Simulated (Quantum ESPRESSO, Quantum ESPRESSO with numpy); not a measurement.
Entries from a set of simulations; values are calculated unless marked as measured.

```json
{"subject": "Band extrema and thermoelectric coefficients of NaTlCl2 (invented, CuAu-ordered zincblende type)", "lattice_ang": [[4.5504, 0.0, 0.0], [0.0, 4.5504, 0.0], [0.0, 0.0, 6.4439]], "atoms": [["Na", 0.0, 0.0, 0.0], ["Tl", 0.5, 0.5, 0.5], ["Cl", 0.0, 0.5, 0.2059], ["Cl", 0.5, 0.0, 0.7941]], "method": "DFT LDA, scalar-relativistic, plane waves, GBRV ultrasoft pseudopotentials", "program": "Quantum ESPRESSO 7.5 and Quantum ESPRESSO with numpy post-processing", "settings_of_one_run": "cutoff 45 Ry, 6×6×4 k-mesh, fixed occupations, SCF threshold 1.00e-11 Ry", "cost": "8 runs, 8.7 min in all on 4 MPI ranks of Intel Xeon Platinum 8375C at 2.90GHz (Ice Lake), shared host (the runs of this entry)", "notes": "The structure was built from a prototype and need not be the compound’s stable phase. Semilocal functionals usually give gaps that are too small, and light masses that are too light along with them. Spin–orbit coupling is left out, which can shift and split bands of the heavier elements. The structure was built on a prototype and is not known to exist; its stability against other structures was not tested.", "results": {"gap": "2.909 eV, indirect", "valence_band_maximum": "A", "conduction_band_minimum": "Z", "electron_masses_m": "0.465, 0.465, 0.522", "hole_masses_m": "0.971, 1.51, 1.51", "seebeck_coefficient_at_300_k_n_type_1e19_cm_minus3_x_y_z": "-213, -213, -210 µV/K", "seebeck_coefficient_at_300_k_p_type_1e19_cm_minus3_x_y_z": "337, 337, 331 µV/K"}}
```

[Launcher and loader lines and one remark on files are left out of these logs.]

[Logs are printed without paths, hosts, clocks, repeated set-up lines and the standing remarks that a program may print on its own settings, such as how far it seeks lower states.]

[Hosts, paths, dates, database ids (printed as entryN), source tags and the programs' standing remarks are cut or masked in the printed files.]
